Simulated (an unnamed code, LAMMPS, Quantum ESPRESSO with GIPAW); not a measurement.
# Melt-quench, DFT and GIPAW on a model phosphosilicate glass

Wanted: shifts and quadrupolar couplings for each kind of site, and the spectra that follow. The system is a phosphosilicate glass of 26 atoms, P2Si3Ca2Na4O15. Measured values for like units in real glasses exist for 29Si in Q1 and 29Si in Q2; they stand at the end.

Report form: the programs' logs are mostly left out.

### Step 1. Melt and quench

A disordered network takes many picoseconds of dynamics to form, which is cheap only with a classical potential.

3 SiO2, 1 P2O5, 2 CaO and 2 Na2O are placed at random in a cube, melted at 2600 K and cooled at 20 K/ps under a pair potential with partial charges, then annealed from 600 K and put through a short minimisation. The parameters are a working set for making starting structures, not a validated force field for this composition.

glass.data

```
glass

26 atoms
5 atom types

0 7.0674 xlo xhi
0 7.0674 ylo yhi
0 7.0674 zlo zhi

Masses

1 30.974 # P
2 28.085 # Si
3 40.078 # Ca
4 22.990 # Na
5 15.999 # O

Atoms # charge

1 1 3.0000 0.0007 5.9697 4.0605
2 1 3.0000 6.7595 2.2830 5.0293
3 2 2.4000 5.1902 5.5878 0.2892
4 2 2.4000 3.6714 0.4140 3.4945
5 2 2.4000 1.0312 4.4947 4.8005
6 3 1.2000 6.2007 3.5106 1.4249
7 3 1.2000 1.4368 4.3129 1.4586
8 4 0.6000 1.9455 6.5788 0.9018
9 4 0.6000 5.0639 2.1930 5.8860
10 4 0.6000 2.5021 4.6975 2.8422
11 4 0.6000 1.7141 0.6886 6.5653
12 5 -1.2000 3.1196 1.7587 5.4044
13 5 -1.2000 2.4970 4.3437 6.5364
14 5 -1.2000 5.2021 1.2524 1.7793
15 5 -1.2000 3.8078 6.5759 6.0979
16 5 -1.2000 2.6727 2.6333 1.1196
17 5 -1.2000 5.9177 4.0373 6.2395
18 5 -1.2000 3.2739 2.1474 2.9724
19 5 -1.2000 5.2201 6.6919 2.4818
20 5 -1.2000 0.5089 2.8637 2.5931
21 5 -1.2000 6.1454 4.0819 4.4015
22 5 -1.2000 1.9485 2.8704 3.9889
23 5 -1.2000 0.8056 3.2864 0.1777
24 5 -1.2000 4.1518 4.2007 5.3195
25 5 -1.2000 6.1750 0.7675 5.8966
26 5 -1.2000 0.3368 1.4469 0.9248
```

in.glass

```
units metal
atom_style charge
boundary p p p
read_data glass.data
pair_style hybrid/overlay coul/dsf 0.25 8.0 pedone 5.5
pair_coeff * * coul/dsf
pair_coeff 1 1 pedone 0 1 1 20 # P-P
pair_coeff 1 2 pedone 0 1 1 20 # P-Si
pair_coeff 1 3 pedone 0 1 1 20 # P-Ca
pair_coeff 1 4 pedone 0 1 1 20 # P-Na
pair_coeff 1 5 pedone 0.831326 2.585833 1.80079 1 # P-O
pair_coeff 2 2 pedone 0 1 1 20 # Si-Si
pair_coeff 2 3 pedone 0 1 1 20 # Si-Ca
pair_coeff 2 4 pedone 0 1 1 20 # Si-Na
pair_coeff 2 5 pedone 0.340554 2.0067 2.1 1 # Si-O
pair_coeff 3 3 pedone 0 1 1 20 # Ca-Ca
pair_coeff 3 4 pedone 0 1 1 20 # Ca-Na
pair_coeff 3 5 pedone 0.030211 2.241334 2.923245 5 # Ca-O
pair_coeff 4 4 pedone 0 1 1 20 # Na-Na
pair_coeff 4 5 pedone 0.023363 1.763867 3.006315 5 # Na-O
pair_coeff 5 5 pedone 0.042395 1.379316 3.618701 22 # O-O
neigh_modify every 1 delay 0 check yes one 4000
minimize 1e-6 1e-6 300 3000
reset_timestep 0
timestep 0.001
velocity all create 2600 6532 mom yes rot yes
thermo_style custom step temp pe press vol density
thermo 5000
fix 1 all nvt temp 2600 2600 0.1
run 20000
unfix 1
timestep 0.002
thermo 4791
dump 1 all custom 11500 quench.dump id type xs ys zs
dump_modify 1 sort id
fix 2 all nvt temp 2600 300 0.1
run 57500
unfix 2
undump 1
thermo 2500
fix 3 all npt temp 600 300 0.1 iso 1.0 1.0 1.0
run 15000
unfix 3
fix 4 all box/relax iso 0.0
minimize 1e-10 1e-8 2000 20000
write_dump all custom final.dump id type xs ys zs modify sort id
```

Started as:

```
lmp -in in.glass -log none -nocite
```

### Step 2. Relaxation by DFT

Shieldings move by ppm for hundredths of an ångström, so the atoms must first be relaxed by DFT. Cell and atoms are free.

This step: DFT, PBE, plane waves, PAW, scalar-relativistic, relaxation; PAW set soft_1 (unnamed code).

input.yaml

```yaml
crystal:
  lattice:
    - [7.0241425019, 0.0, 0.0]
    - [0.0, 7.0241425019, 0.0]
    - [0.0, 0.0, 7.0241425019]
  atoms:
    - { symbol: P, position: [0.736789, 0.123383, 0.45037] }
    - { symbol: P, position: [0.198877, 0.907814, 0.906672] }
    - { symbol: Si, position: [0.135514, 0.194774, 0.582845] }
    - { symbol: Si, position: [0.307776, 0.457479, 0.273717] }
    - { symbol: Si, position: [0.941445, 0.563516, 0.778024] }
    - { symbol: Ca, position: [0.770764, 0.633334, 0.274609] }
    - { symbol: Ca, position: [0.628383, 0.17918, 0.986831] }
    - { symbol: Na, position: [0.506676, 0.464307, 0.708398] }
[... 14 atom lines left out ...]
    - { symbol: O, position: [0.2205, 0.033604, 0.725517] }
    - { symbol: O, position: [0.264968, 0.265112, 0.415567] }
    - { symbol: O, position: [0.949295, 0.089845, 0.495194] }
    - { symbol: O, position: [0.43682, 0.589278, 0.400671] }
  symmetry: { detect: false }
kpoints:
  mp_grid: { grid: [2, 2, 2] }
scf:
  occupations: { method: fermi_dirac, width: 0.05 }
hamiltonian:
  xc: pbe
  pseudopotentials: { kind: paw, paw: { folder: soft_1 } }
output:
  forces: true
  stress: true
relax:
  f_tol: 0.04
  max_steps: 100
  escape_saddle: false
  cell: { stress_tol: 0.4, fix: [] }
```

Started as:

```
dft run input.yaml --threads 4 --pin off --max-ram 14336MiB --backend cpu --events-out ev --progress --plain --runs-dir out
```

Wall time 2.5 min (4 threads of Arm Neoverse V1, shared host); peak memory 1.2 GiB.

The steps of the relaxation (22 of 31):

```csv
step,energy less that of the first step (eV),largest force component (eV/Å),pressure (GPa),volume (Å³)
1,0.0000,2.4324,5.66,346.56
2,-1.4757,1.6463,4.28,342.71
4,-2.3778,0.6594,0.26,352.86
5,-2.5171,0.4804,-0.43,353.87
7,-2.7650,0.4761,-0.23,352.05
8,-2.8049,0.4752,-0.14,353.53
10,-2.8383,0.4202,0.31,355.50
11,-2.8396,0.2384,-0.09,358.71
12,-2.8545,0.1984,0.01,357.74
14,-2.8628,0.0781,-0.01,359.15
15,-2.8637,0.1178,-0.08,360.06
17,-2.8652,0.1969,-0.32,364.04
18,-2.8750,0.1026,0.06,364.01
20,-2.8811,0.0918,0.10,364.52
21,-2.8796,0.0820,-0.11,365.77
22,-2.8827,0.0488,-0.03,365.11
24,-2.8845,0.0319,0.02,364.76
25*,-3.0442,0.0306,0.67,364.76
27,-3.0658,0.1207,-0.19,371.40
28,-3.0689,0.0722,-0.05,371.53
30,-3.0705,0.0366,-0.03,372.25
31*,-3.0884,0.0363,0.00,372.25
```

Relaxation steps marked * repeat the geometry before them on a plane-wave basis chosen anew for their cell, so energy and pressure can jump there. Other such steps can lie between the rows shown. Relaxation steps 13, 19, 23 were tried and not accepted.

```csv
cell as run,before,after,change
a (Å),7.024,7.404,+5.4 %
b (Å),7.024,7.142,+1.7 %
c (Å),7.024,7.171,+2.1 %
α (°),90.00,93.25,+3.6 %
β (°),90.00,80.44,-10.6 %
γ (°),90.00,86.28,-4.1 %
volume (Å³/atom),13.33,14.32,+7.4 %
```

The atoms that moved most (Å, as changes of fractional coordinates times the final cell):

```csv
atom,dx,dy,dz,length
O22,-0.849,-0.264,-0.272,0.930
Na11,0.775,0.237,-0.319,0.871
O20,-0.559,0.204,-0.610,0.852
O13,-0.670,0.267,-0.430,0.840
O17,-0.585,-0.439,0.263,0.777
O15,0.604,-0.238,0.330,0.728
Ca7,0.519,0.394,0.223,0.689
P2,-0.583,0.048,-0.347,0.680
```

The relaxed structure:

```xyz
26
Lattice="7.3742 0.2453 0.6110 0.2453 7.1345 -0.2136 0.6110 -0.2136 7.1418" Properties=species:S:1:pos:R:3 pbc="T T T"
P     6.0335    0.9190    3.7331
P     1.6606    6.3804    6.0557
Si    1.4006    1.3916    4.1160
Si    2.7088    3.2776    2.2010
Si    7.2207    4.1245    6.0817
Ca    6.1865    4.4461    2.7170
Ca    5.7996    1.6159    7.6165
Na    4.1490    3.0422    4.8953
Na    2.1559    5.9935    1.9552
Na    4.4755    6.1162    4.8798
Na    0.9274    2.4159    0.2723
O     3.1627    2.6070    0.7754
O    -0.1742    0.3440   -0.1215
O     0.8375    2.5577    5.0758
O     5.8308    6.7155    2.9548
O     6.8449    3.7226    7.5967
O     6.0215    4.3695    5.0644
O     1.1700    3.8270    2.1022
O     5.5324    1.1301    5.1841
O     0.9210    5.1820    5.3493
O     5.7143    2.0923    2.7948
O     2.8978    5.9092    6.7840
O     2.0145    0.1272    5.0295
O     2.6797    1.8946    3.2807
O     7.6745    0.8716    3.7732
O     3.7216    4.3518    2.8920
```

### Step 3. Field gradients

Quadrupolar couplings follow from the ground-state density, with its shape near the nuclei restored by PAW, so they come from a single point.

This step: DFT, PBE, plane waves, PAW, scalar-relativistic, field gradients; PAW set soft_1, on the relaxed atoms.

input.yaml

```yaml
crystal:
  lattice:
    - [7.37421595, 0.24527937, 0.61102654]
    - [0.24527937, 7.13451536, -0.21358098]
    - [0.61102654, -0.21358098, 7.141779]
  atoms:
    - { symbol: P, position: [0.77624126, 0.11589415, 0.45977027] }
    - { symbol: P, position: [0.12306587, 0.91595647, 0.8647893] }
[... 18 atom lines left out ...]
    - { symbol: O, position: [0.73777867, 0.27797565, 0.33651725] }
    - { symbol: O, position: [0.28601522, 0.84687784, 0.95075955] }
    - { symbol: O, position: [0.21525016, 0.03098875, 0.68674797] }
    - { symbol: O, position: [0.31801166, 0.26779747, 0.44017189] }
    - { symbol: O, position: [1.0004279, 0.10112284, 0.44575946] }
    - { symbol: O, position: [0.45267418, 0.60591059, 0.38433525] }
  symmetry: { detect: false }
kpoints:
  mp_grid: { grid: [2, 2, 2] }
scf:
  occupations: { method: fixed }
hamiltonian:
  xc: pbe
  pseudopotentials: { kind: paw, frozen_core: stored, paw: { folder: soft_1 } }
output:
  forces: true
  stress: true
  efg: { quadrupole_moments_barn: { Ca: -0.0408, Na: 0.104, O: -0.02558 } }
  write_density: true
  write_potential: true
  elf: true
  volumetric_format: npy
```

Wall time 10 s (4 threads); peak memory 1.2 GiB; 40 s of CPU time.

The largest coupling is 8.1 MHz, on O20 (bridging P-O-Si).

### Step 4. Ground state in pw.x

gipaw.x reads the ground state of pw.x, so the SCF is repeated there with files that carry the core reconstruction and a tight threshold.

A patched development version of Quantum ESPRESSO. The PAW files were made with ld1.x from the pslibrary 1.0.0 recipes, with GIPAW reconstruction switched on.

run_scf.py

```
from ase import Atoms
from ase.calculators.espresso import Espresso, EspressoProfile

atoms = Atoms(
    ['P', 'P', 'Si', 'Si', 'Si', 'Ca', 'Ca', 'Na', 'Na', 'Na', 'Na', 'O', 'O', 'O', 'O', 'O', 'O', 'O', 'O', 'O', 'O', 'O', 'O', 'O', 'O', 'O'],
    cell=[
        [7.37421595, 0.24527937, 0.61102654],
        [0.24527937, 7.13451536, -0.21358098],
        [0.61102654, -0.21358098, 7.14177900],
    ],
    scaled_positions=[
        [0.77624126, 0.11589415, 0.45977027],
        [0.12306587, 0.91595647, 0.86478930],
        [0.13572432, 0.20747542, 0.57092293],
        [0.32778477, 0.45692589, 0.29380333],
        [0.89455879, 0.57106720, 0.79210899],
        [0.79136662, 0.60588540, 0.33085258],
        [0.69469879, 0.23296131, 1.01400015],
        [0.49401044, 0.42905799, 0.65601346],
        [0.24136058, 0.84010183, 0.27824650],
        [0.52330412, 0.85915991, 0.66420095],
        [0.11138354, 0.33594716, 0.03864815],
        [0.41014635, 0.35382846, 0.08405705],
        [-0.02412193, 0.04863875, -0.01348760],
        [0.04144707, 0.37857651, 0.71849531],
        [0.72842824, 0.92757854, 0.37914930],
        [0.82724271, 0.52352265, 1.00858270],
        [0.74137063, 0.60683636, 0.66384304],
        [0.11574718, 0.54142882, 0.30063894],
        [0.68944268, 0.15480632, 0.67153070],
        [0.03634916, 0.74807275, 0.76828059],
        [0.73777867, 0.27797565, 0.33651725],
        [0.28601522, 0.84687784, 0.95075955],
        [0.21525016, 0.03098875, 0.68674797],
        [0.31801166, 0.26779747, 0.44017189],
        [1.00042790, 0.10112284, 0.44575946],
        [0.45267418, 0.60591059, 0.38433525],
    ],
    pbc=True,
)
atoms.calc = Espresso(
    profile=EspressoProfile(command='mpirun -np 4 pw.x -nk 2', pseudo_dir='./'),
    pseudopotentials={
        'P': 'P.pbe-n-kjpaw_psl.1.0.0-gipaw.UPF',
        'Si': 'Si.pbe-n-kjpaw_psl.1.0.0-gipaw.UPF',
        'Ca': 'Ca.pbe-spn-kjpaw_psl.1.0.0-gipaw.UPF',
        'Na': 'Na.pbe-spn-kjpaw_psl.1.0.0-gipaw.UPF',
        'O': 'O.pbe-n-kjpaw_psl.1.0.0-gipaw.UPF',
    },
    input_data={
        'control': {'calculation': 'scf', 'prefix': 'x', 'outdir': './tmp/'},
        'system': {'ecutwfc': 70, 'ecutrho': 420, 'nbnd': 84, 'nosym': True},
        'electrons': {'conv_thr': 1.0e-09, 'mixing_beta': 0.7, 'electron_maxstep': 100},
    },
    kpts=(2, 2, 2),
    koffset=(1, 1, 1),
)
print('energy', atoms.get_potential_energy(), 'eV')
```

Started as:

```
python run_scf.py
```

### Step 5. Shieldings

Linear response to a magnetic field of long wavelength gives the induced current, and from it the shielding tensor of every atom at once.

nmr.in

```
&inputgipaw
  job = 'nmr'
  prefix = 'x'
  tmp_dir = './tmp/'
  restart_mode = 'from_scratch'
  verbosity = 'low'
  q_gipaw = 0.01
  spline_ps = .true.
  conv_threshold = 1.0d-12
  use_nmr_macroscopic_shape = .false.
  pawproj(1) = .true.
  pawproj(2) = .true.
  pawproj(3) = .true.
  pawproj(4) = .true.
  pawproj(5) = .true.
/
```

Started as:

```
mpirun -np 4 gipaw.x -in nmr.in > nmr.out
```

This build of gipaw.x prints that it isn't audited and that its numbers are no references by themselves.

The f-sum rule, a check on cutoff and mesh, is missed by at most 0.038 electrons on its diagonal, or 0.001 an atom.

### Step 6. Sites, surroundings and shifts

A spectrum shows classes of sites and no single atoms, so each atom is labelled by its neighbours.

Shifts follow from reference lines fitted to measured solids with this functional and these files. 29Si: δ = (307.6 − σ) / 1.246, zero at TMS, fitted to 11 measured sites in Al2Si2O5(OH)4, Al2SiO5, BaSiO3, Li2Si2O5, LiAlSi2O6, Mg3Si4O10(OH)2, Na2Si2O5, SiO2 and SrLi2SiO4 and others, with a scatter of 1.4 ppm (standard error over the points kept); 31P: δ = (280.8 − σ) / 1.327, zero at 85 % H3PO4, fitted to 6 measured sites in AlPO4, BPO4, CaHPO4·2H2O, GaPO4, Li3PO4 and NH4H2PO4, with a scatter of 0.93 ppm (standard error over the points kept); 23Na: δ = (558.5 − σ) / 1.367, zero at aqueous Na+, fitted to 5 measured sites in Na2S, Na2Si2O5, NaCl, NaF and NaOH, with a scatter of 2.9 ppm (standard error over the points kept). Those crystals were relaxed in atoms and cell by the unnamed code on the PAW set used for this model (soft_1). The σ that goes into the lines is σ_iso plus the shape term of a spherical sample, 7.2 ppm here. No line is used for 43Ca: fewer than four measured compounds were at hand. The silicon line rests on four-coordinate oxides alone. Of the shifts, some of 23Na (fitted from 7.17 to 49.8 ppm) lie beyond the fitted range, where the error can exceed the scatter.

The shieldings hold no macroscopic shape term. Neighbours count within bond cut-offs, each next neighbour once, also across a shared edge; Qn counts bridges to any network cation, and angles are those at anions between two network cations; modifiers count anions within a fixed reach (Li 2.6, Na and Ca 3.0, Sr 3.2, Ba 3.4, K 3.45 Å to O), and bonds to H stay out of an anion's mean; (×n) marks like atoms. Qn is a tetrahedron with n bridging anions; a number in brackets is a coordination number. C_Q is for 23Na, 17O and 43Ca.

```csv
atom,surroundings,further,mean bond (Å),bridge angle (°),σ_iso (ppm),span (ppm),δ_iso (ppm),C_Q (MHz),η_Q
P1,Q1,next 1 Si,1.562,132,283.4,143.6,-7.4,-,-
P2,Q2,next 2 Si,1.560,141,293.2,215.0,-14.8,-,-
Si3,Q4,"next 2 P, 2 Si",1.635,136,423.6,64.3,-98.9,-,-
Si4,Q1,next 1 Si,1.665,125,390.9,122.1,-72.6,-,-
Si5,Q2,"next 1 P, 1 Si",1.649,152,418.0,167.8,-94.3,-,-
Ca6,Ca[6],-,2.374,-,1089,54,-,1.94,0.49
Ca7,Ca[5],-,2.359,-,1084,138,-,5.41,0.64
Na8,Na[5],-,2.473,-,545.3,21.1,4.4,3.10,0.41
Na9,Na[4],-,2.437,-,548.5,27.1,2.1,-2.20,0.35
Na10,Na[6],-,2.504,-,547.4,25.1,2.8,2.61,0.71
Na11,Na[5],-,2.387,-,528.2,39.4,16.9,3.91,0.97
O12,non-bridging Si-O,"near 1 Ca, 1 Na",1.640,-,123.6,181.8,-,-3.42,0.03
O13,non-bridging P-O,"near 1 Ca, 1 Na",1.518,-,136.8,113.3,-,-5.49,0.06
O14,bridging Si-O-Si,near 1 Na,1.655,155,194.1,79.5,-,-6.02,0.31
O15,non-bridging P-O,"near 1 Ca, 1 Na",1.520,-,139.9,127.9,-,-5.43,0.14
O16,non-bridging Si-O,"near 2 Ca, 1 Na",1.612,-,126.6,101.5,-,-3.26,0.48
O17,non-bridging Si-O,"near 1 Ca, 2 Na",1.592,-,181.5,90.6,-,-3.28,0.22
O18,non-bridging Si-O,"near 1 Ca, 2 Na",1.637,-,165.2,137.3,-,-3.28,0.46
O19,non-bridging P-O,"near 1 Ca, 2 Na",1.550,-,149.9,116.0,-,-5.95,0.09
O20,bridging P-O-Si,-,1.634,148,159.2,111.3,-,-8.09,0.24
O21,non-bridging P-O,"near 2 Ca, 1 Na",1.536,-,115.7,80.0,-,-5.70,0.14
O22,non-bridging P-O,near 2 Na,1.511,-,159.6,95.7,-,-5.22,0.23
O23,bridging P-O-Si,near 1 Na,1.656,133,151.2,104.5,-,-7.02,0.38
O24,bridging Si-O-Si,near 1 Na,1.682,125,181.8,69.4,-,-4.67,0.33
O25,bridging P-O-Si,near 1 Na,1.644,132,153.5,102.2,-,-6.89,0.57
O26,non-bridging Si-O,"near 1 Ca, 3 Na",1.630,-,183.9,81.8,-,-3.25,0.18
```

Gathered by surroundings (P_Q = |C_Q| (1 + η²/3)^½):

```csv
nucleus,surroundings,atoms,scale,mean (ppm),range (ppm),mean P_Q (MHz)
29Si,Q1,1,δ_iso,-72.6,-,-
29Si,Q2,1,δ_iso,-94.3,-,-
29Si,Q4,1,δ_iso,-98.9,-,-
31P,Q1,1,δ_iso,-7.4,-,-
31P,Q2,1,δ_iso,-14.8,-,-
23Na,Na[5],2,δ_iso,10.6,4.4 to 16.9,3.84
23Na,Na[6],1,δ_iso,2.8,-,2.83
23Na,Na[4],1,δ_iso,2.1,-,2.24
17O,non-bridging P-O,5,σ_iso,140.4,115.7 to 159.6,5.57
17O,bridging P-O-Si,3,σ_iso,154.6,151.2 to 159.2,7.54
17O,non-bridging Si-O,5,σ_iso,156.1,123.6 to 183.9,3.35
17O,bridging Si-O-Si,2,σ_iso,188.0,181.8 to 194.1,5.43
43Ca,Ca[5],1,σ_iso,1084,-,5.77
43Ca,Ca[6],1,σ_iso,1089,-,2.01
```

(Part 1 of 2 ends here.)

[Logs are printed without paths, hosts, clocks, repeated set-up lines and the standing remarks that a program may print on its own settings, such as how far it seeks lower states.]

[Hosts, paths, dates, database ids (printed as entryN), source tags and the programs' standing remarks are cut or masked in the printed files.]

[Where a shifted k mesh is named, it is that of the shielding runs; field gradients and relaxations by the unnamed code can have run on the unshifted mesh.]

[This study's Quantum ESPRESSO runs used a patched development version (8.0dev).]
